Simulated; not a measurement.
Computed results, one entry a study.

### Convergence of a linear-scaling basis for hcp Mg, size series (64 atoms)

The cell holds 64 atoms: 64 Mg. Cell: a = 12.836 Å, b = 12.836 Å, c = 10.422 Å, α = 90.0°, β = 90.0°, γ = 120.0°. It derives from Mg (hcp), repeated 4×4×2. hcp Mg (a = 3.209 A, c = 5.211 A), 4 x 4 x 2 conventional cells; every coordinate displaced by a Gaussian of 0.05 A.

```yaml
method: Kohn-Sham DFT, PBE, PAW (set soft_2), plane waves (and 1 further level or step)
program: unnamed code
settings_of_one_run: cutoff 420 eV, 2×2×2 k-mesh, Methfessel-Paxton occupations, smearing width 0.15 eV
cost: 5 runs, 24 min in all on 4 threads of Arm Neoverse N1, shared host (the runs of this entry)
notes: The program’s warnings: slots ram shed. Levels near the Fermi energy are neither full nor empty under the smearing, so no gap is quoted. The geometry was built by rule, was displaced at random and isn’t relaxed at this level: its force components are 0.14 eV/Å r.m.s.
free_energy_per_atom: -1923.8041 eV/atom
density: 1.737 g/cm³
pressure: -0.3322 GPa
r_m_s_force_component: 0.1418 eV/Å
wall_time_of_the_5_dft_runs: 24 min
```

Against plane waves at 420 eV, the forces differ by 0.42 meV/Å (0.29 %) with support functions low. Differences between support functions and plane waves include what basis error the plane-wave run still has.

[Logs are printed without paths, hosts, clocks, repeated set-up lines and the standing remarks that a program may print on its own settings, such as how far it seeks lower states.]

[Hosts, paths, dates, database ids (printed as entryN), source tags and the programs' standing remarks are cut or masked in the printed files.]
